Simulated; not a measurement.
# Band extrema and thermoelectric coefficients of GaAs (2H polytype, cell built by hand), part 2 of 3

How do electrons and holes move in GaAs (2H polytype, cell built by hand)? Find the band edges, their curvature and the transport coefficients against doping.

DFT r2SCAN, scalar-relativistic, plane waves, PAW; PAW set soft_1.

So far, gap on the ground-state mesh (eV): step 2 (a first look on a coarse mesh) 1.01; step 3 (relaxing the structure) 0.975; step 4 (tight relaxation) 0.975. The relaxed cell has a = 3.993, c = 6.585 Å (conventional setting).

## (5) Bands over the whole zone

Transport needs the bands over the whole zone. They are solved at fixed density on 18×18×8 points, with empty bands.

File input.yaml:

```yaml
crystal:
  lattice:
    - [3.9930778238, 0.0, 0.0]
    - [-1.9965389119, 3.4581068347, 0.0]
    - [0.0, 0.0, 6.5848839987]
  atoms:
    - { symbol: Ga, position: [0.3333333333, 0.6666666667, 0.0005677032] }
    - { symbol: Ga, position: [0.6666666667, 0.3333333333, 0.5005677032] }
    - { symbol: As, position: [0.3333333333, 0.6666666667, 0.3744322968] }
    - { symbol: As, position: [0.6666666667, 0.3333333333, 0.8744322968] }
kpoints:
  mp_grid: { grid: [9, 9, 4] }
  band_path:
    path:
      - [[0.0, 0.0, 0.0], [0.5, 0.0, 0.0], [0.33333333, 0.33333333, 0.0], [0.0, 0.0, 0.0], [0.0, 0.0, 0.5], [0.5, 0.0, 0.5], [0.33333333, 0.33333333, 0.5], [0.0, 0.0, 0.5]]
      - [[0.5, 0.0, 0.5], [0.5, 0.0, 0.0]]
      - [[0.33333333, 0.33333333, 0.5], [0.33333333, 0.33333333, 0.0]]
    npoints: 8
hamiltonian:
  xc: r2scan
  pseudopotentials: { kind: paw, paw: { folder: soft_1 } }
scf:
  occupations: { method: gaussian, width: 0.01 }
  n_extra_bands: 10
output:
  eigenvalues: true
  boltztrap: { nscf_kmesh: [18, 18, 8] }
checkpoint:
  read: start.run
  write: ck
  compress: false
  write_wavefunctions: false
  write_every: 100000
```

Started as:

```
dft run input.yaml --threads 4 --pin off --max-ram 9216MiB --backend cpu --events-out ev --progress --plain --runs-dir out
```

Numbers of over 12 decimals in the logs are rounded to 6 here.

Log:

```text
[...]
Crystal: 4 atoms, lattice volume = 90.927 Å³
Basis set: ecut = 500 eV, 2311 PW (Γ), exchange–correlation on 120×120×200 points (64 copies of the dense FFT grid, shifted against one another)
Bands: 38, of which v1, the nominal top of the filled ones, is band 28 counted from 1 (27 counted from 0)
Symmetry: 12 space group operations
[...]
k-points: 36 of 324 (time reversal used)
[...]
SCF iter   2: F=-17311.498949 eV  HF=-17311.498949 eV  |F-HF|=3.64e-11  |Δ(HF+E_count)|=   1.15e-9  Δρ=1.55e-7  dr2=3.43e-11  dr2_τ=3.11e-12  ethr=1.00e-12  ⟨swp⟩=5.2  Hψ=4690  notcnv=0
SCF 1 converged in 2 iterations: F = -17311.498949 eV  dr2 = 3.43e-11
[...]
NSCF: frozen V_eff on 75 k-points
[...]
SCF converged after 2 iterations
Free energy (F): -17311.498949 eV
[...]
Internal energy: -17311.498949 eV  (E = F + TS)
E sigma→0 (E₀):  -17311.498949 eV
Fermi energy:    8.180166 eV
[...]
--- Band table (eV; the first three rows and the last of 36) ---
  k-point 0: bands = [... 24 lower, 6.4001, 7.5016, 7.6926, 7.6926, 8.6677, 8.7814, 11.4862, 11.4862, ... 6 higher]
  k-point 1: bands = [... 24 lower, 6.5515, 6.5515, 7.4500, 7.4500, 8.9810, 9.8698, 11.7293, 11.7293, ... 6 higher]
  k-point 2: bands = [... 24 lower, 6.9583, 6.9583, 6.9583, 6.9583, 9.5276, 9.5276, 12.3351, 12.3351, ... 6 higher]
  k-point 35: bands = [... 24 lower, 3.7358, 3.7358, 5.8723, 5.8723, 10.1057, 10.1057, 12.7753, 12.7753, ... 6 higher]
```

The job ended after 22 s (4 threads of Intel Xeon Platinum 8259CL at 2.50GHz (Skylake/Cascade Lake), shared host; peak memory 0.98 GiB).

The electronic bands at the labelled points (eV, zero at the Fermi level of the run; v1 is the highest filled band, c1 the lowest empty one):

| point | v4 | v3 | v2 | v1 | c1 | c2 | c3 | c4 |
| --- | --- | --- | --- | --- | --- | --- | --- | --- |
| Γ | -1.78 | -0.68 | -0.49 | -0.49 | 0.49 | 0.60 | 3.31 | 3.31 |
| halfway | -4.00 | -2.69 | -1.56 | -1.19 | 1.54 | 2.25 | 3.96 | 4.28 |
| M | -4.72 | -3.31 | -2.96 | -1.75 | 1.13 | 2.20 | 3.60 | 4.42 |
| halfway | -4.74 | -3.97 | -3.10 | -2.72 | 2.57 | 2.81 | 3.55 | 5.23 |
| K | -5.15 | -3.64 | -3.64 | -3.40 | 1.99 | 4.64 | 4.64 | 6.36 |
| halfway | -4.51 | -3.38 | -1.81 | -1.72 | 2.69 | 2.82 | 3.52 | 3.92 |
| Γ | -1.78 | -0.68 | -0.49 | -0.49 | 0.49 | 0.60 | 3.31 | 3.31 |
| halfway | -1.63 | -1.63 | -0.73 | -0.73 | 0.80 | 1.69 | 3.55 | 3.55 |
| A | -1.22 | -1.22 | -1.22 | -1.22 | 1.35 | 1.35 | 4.16 | 4.16 |
| halfway | -2.98 | -2.98 | -2.06 | -2.06 | 1.93 | 1.93 | 4.04 | 4.04 |
| L | -2.76 | -2.76 | -2.66 | -2.66 | 1.11 | 1.11 | 2.79 | 2.79 |
| halfway | -3.78 | -3.78 | -2.43 | -2.43 | 1.75 | 1.75 | 3.84 | 3.84 |
| H | -4.44 | -4.44 | -2.31 | -2.31 | 1.93 | 1.93 | 4.59 | 4.59 |
| halfway | -2.92 | -2.92 | -2.70 | -2.70 | 2.68 | 2.68 | 3.91 | 3.91 |
| A | -1.22 | -1.22 | -1.22 | -1.22 | 1.35 | 1.35 | 4.16 | 4.16 |
| jump to L | -2.76 | -2.76 | -2.66 | -2.66 | 1.11 | 1.11 | 2.79 | 2.79 |
| halfway | -4.05 | -3.13 | -2.50 | -2.06 | 1.18 | 1.27 | 3.52 | 4.06 |
| M | -4.72 | -3.31 | -2.96 | -1.75 | 1.13 | 2.20 | 3.60 | 4.42 |
| jump to H | -4.44 | -4.44 | -2.31 | -2.31 | 1.93 | 1.93 | 4.59 | 4.59 |
| halfway | -4.97 | -3.76 | -3.02 | -3.02 | 2.76 | 3.13 | 3.13 | 6.13 |
| K | -5.15 | -3.64 | -3.64 | -3.40 | 1.99 | 4.64 | 4.64 | 6.36 |

On this path the gap is direct, 0.97 eV, with the valence top at Γ and the conduction bottom at Γ.

## (6) Locating the extrema

An extremum need not lie on a mesh point. Small steps around each candidate give slope and curvature, and a Newton step moves towards the true extremum.

input.yaml, the sections that differ from step 5:

```yaml
kpoints:
  mp_grid: { grid: [9, 9, 4] }
output:
  eigenvalues: true
  eigenstates:
    kpoints:
      - [0.0, -0.5, 0.375]
      - [0.032075015, -0.516037507, 0.375]
      - [0.0, -0.472222222, 0.375]
      - [0.0, -0.5, 0.427894099]
      - [0.022680461, -0.491698375, 0.375]
      - [0.022680461, -0.530982085, 0.375]
      - [0.022680461, -0.51134023, 0.412401776]
      - [0.022680461, -0.51134023, 0.337598224]
      - [0.0, -0.480358145, 0.412401776]
      - [0.0, -0.480358145, 0.337598224]
      - [-0.032075015, -0.483962493, 0.375]
      - [0.0, -0.527777778, 0.375]
      - [0.0, -0.5, 0.322105901]
      - [-0.022680461, -0.508301625, 0.375]
      - [-0.022680461, -0.469017915, 0.375]
      - [-0.022680461, -0.48865977, 0.337598224]
      - [-0.022680461, -0.48865977, 0.412401776]
      - [0.0, -0.519641855, 0.337598224]
      - [0.0, -0.519641855, 0.412401776]
# crystal, hamiltonian, scf, checkpoint: as in step 5
```

Log:

```text
[...]
Crystal: 4 atoms, lattice volume = 90.927 Å³
Basis set: ecut = 500 eV, 2311 PW (Γ), exchange–correlation on 120×120×200 points (64 copies of the dense FFT grid, shifted against one another)
Bands: 38, of which v1, the nominal top of the filled ones, is band 28 counted from 1 (27 counted from 0)
Symmetry: 12 space group operations
[...]
k-points: 36 of 324 (time reversal used)
[...]
SCF iter   2: F=-17311.498949 eV  HF=-17311.498949 eV  |F-HF|=3.64e-11  |Δ(HF+E_count)|=   1.15e-9  Δρ=1.55e-7  dr2=3.43e-11  dr2_τ=3.11e-12  ethr=1.00e-12  ⟨swp⟩=5.2  Hψ=4690  notcnv=0
SCF 1 converged in 2 iterations: F = -17311.498949 eV  dr2 = 3.43e-11
[...]
SCF converged after 2 iterations
Free energy (F): -17311.498949 eV
[...]
Internal energy: -17311.498949 eV  (E = F + TS)
E sigma→0 (E₀):  -17311.498949 eV
Fermi energy:    8.180166 eV
[...]
--- Band table (eV; the first three rows and the last of 36) ---
  k-point 0: bands = [... 24 lower, 6.4001, 7.5016, 7.6926, 7.6926, 8.6677, 8.7814, 11.4862, 11.4862, ... 6 higher]
  k-point 1: bands = [... 24 lower, 6.5515, 6.5515, 7.4500, 7.4500, 8.9810, 9.8698, 11.7293, 11.7293, ... 6 higher]
  k-point 2: bands = [... 24 lower, 6.9583, 6.9583, 6.9583, 6.9583, 9.5276, 9.5276, 12.3351, 12.3351, ... 6 higher]
  k-point 35: bands = [... 24 lower, 3.7358, 3.7358, 5.8723, 5.8723, 10.1057, 10.1057, 12.7753, 12.7753, ... 6 higher]
```

Wall time 6 s (4 threads); peak memory 0.77 GiB.

## (7) Curvature at the band edges

The curvature is taken from levels at small steps around each extremum, in 13 directions and at two step lengths.

input.yaml, the sections that differ from step 6:

```yaml
output:
  eigenvalues: true
  eigenstates:
    kpoints:
      - [0.0, 0.0, 0.0]
      - [0.005084145, -0.002542072, 0.0]
      - [0.0, 0.004402998, 0.0]
      - [0.0, 0.0, 0.008384135]
      - [0.003595033, 0.001315873, 0.0]
      - [0.003595033, -0.004910907, 0.0]
      - [0.003595033, -0.001797517, 0.005928479]
      - [0.003595033, -0.001797517, -0.005928479]
      [... 204 more points cut here ...]
# crystal, kpoints, hamiltonian, scf, checkpoint: as in step 6
```

Log:

```text
[...]
Crystal: 4 atoms, lattice volume = 90.927 Å³
Basis set: ecut = 500 eV, 2311 PW (Γ), exchange–correlation on 120×120×200 points (64 copies of the dense FFT grid, shifted against one another)
Bands: 38, of which v1, the nominal top of the filled ones, is band 28 counted from 1 (27 counted from 0)
Symmetry: 12 space group operations
[...]
k-points: 36 of 324 (time reversal used)
[...]
SCF iter   2: F=-17311.498949 eV  HF=-17311.498949 eV  |F-HF|=3.64e-11  |Δ(HF+E_count)|=   1.15e-9  Δρ=1.55e-7  dr2=3.43e-11  dr2_τ=3.11e-12  ethr=1.00e-12  ⟨swp⟩=5.2  Hψ=4690  notcnv=0
SCF 1 converged in 2 iterations: F = -17311.498949 eV  dr2 = 3.43e-11
[...]
SCF converged after 2 iterations
Free energy (F): -17311.498949 eV
[...]
Internal energy: -17311.498949 eV  (E = F + TS)
E sigma→0 (E₀):  -17311.498949 eV
Fermi energy:    8.180166 eV
[...]
--- Band table (eV; the first three rows and the last of 36) ---
  k-point 0: bands = [... 24 lower, 6.4001, 7.5016, 7.6926, 7.6926, 8.6677, 8.7814, 11.4862, 11.4862, ... 6 higher]
  k-point 1: bands = [... 24 lower, 6.5515, 6.5515, 7.4500, 7.4500, 8.9810, 9.8698, 11.7293, 11.7293, ... 6 higher]
  k-point 2: bands = [... 24 lower, 6.9583, 6.9583, 6.9583, 6.9583, 9.5276, 9.5276, 12.3351, 12.3351, ... 6 higher]
  k-point 35: bands = [... 24 lower, 3.7358, 3.7358, 5.8723, 5.8723, 10.1057, 10.1057, 12.7753, 12.7753, ... 6 higher]
```

The job ended after 22 s (4 threads; peak memory 1 GiB).

This step gave:

```yaml
gap: 0.975 eV
least_direct_gap_at_the_extrema: 0.975 eV
```

Principal masses from central differences at 0.008 and 0.03 1/Å; none where several bands meet, where no mass tensor could be fitted or where the gap at the point is too small for a parabola. Band extrema:

| band | point | k1 | k2 | k3 | valleys in the zone | degeneracy | E - E_VBM (eV) | direct gap there (eV) | m1 (m_e) | m2 (m_e) | m3 (m_e) | DOS mass of one valley (m_e) | conductivity mass (m_e) | non-parabolicity (1/eV) |
| --- | --- | --- | --- | --- | --- | --- | --- | --- | --- | --- | --- | --- | --- | --- |
| conduction | Γ | 0 | 0 | 0 | 1 | 1 | 0.975 | 0.975 | 0.0493 | 0.0582 | 0.0582 | 0.055 | 0.0549 | 1 |
| conduction | (0,-0.5,0.38) | 0 | -0.5 | 0.3777 | 6 | 1 | 1.373 | 3.245 | 0.183 | 0.199 | 5.47 | 0.584 | 0.281 | - |
| conduction | M | 0 | -0.5 | 0 | 3 | 1 | 1.617 | 2.883 | 0.122 | 1.29 | 1.53 | 0.623 | 0.312 | - |
| valence | Γ | 0 | 0 | 0 | 1 | 2 | 0 | 0.975 | - | - | - | - | - | - |

Cartesian directions of the cell. Directional masses, by row:

| band | point | branch from the edge | offset from the edge (eV) | m along 100 (m_e) | m along 010 (m_e) | m along 001 (m_e) | m along 110 (m_e) | m along 101 (m_e) | m along 011 (m_e) | m along 111 (m_e) |
| --- | --- | --- | --- | --- | --- | --- | --- | --- | --- | --- |
| conduction | Γ | 1 | 0 | 0.0582 | 0.0582 | 0.0494 | 0.0582 | 0.0534 | 0.0534 | 0.0549 |
| conduction | Γ | 2 | 0.1137 | 0.103 | 0.103 | 1.07 | 0.103 | 0.188 | 0.188 | 0.147 |
| conduction | (0,-0.5,0.38) | 1 | 0 | 0.199 | 5.32 | 0.183 | 0.384 | 0.19 | 0.354 | 0.281 |
| conduction | M | 1 | 0 | 0.122 | 1.53 | 1.29 | 0.226 | 0.223 | 1.41 | 0.312 |
| valence | Γ | 1 | 0 | 0.83 | 0.838 | 0.799 | 0.834 | 0.815 | 0.817 | 0.822 |
| valence | Γ | 2 | 0 | 0.0526 | 0.0526 | 0.799 | 0.0526 | 0.0996 | 0.0996 | 0.0768 |

The refined gap is 0.975 eV, within a few meV of the value on the ground-state mesh.

[end of part 2 of 3]

[Launcher and loader lines and one remark on files are left out of these logs.]

[Logs are printed without paths, hosts, clocks, repeated set-up lines and the standing remarks that a program may print on its own settings, such as how far it seeks lower states.]

[Hosts, paths, dates, database ids (printed as entryN), source tags and the programs' standing remarks are cut or masked in the printed files.]
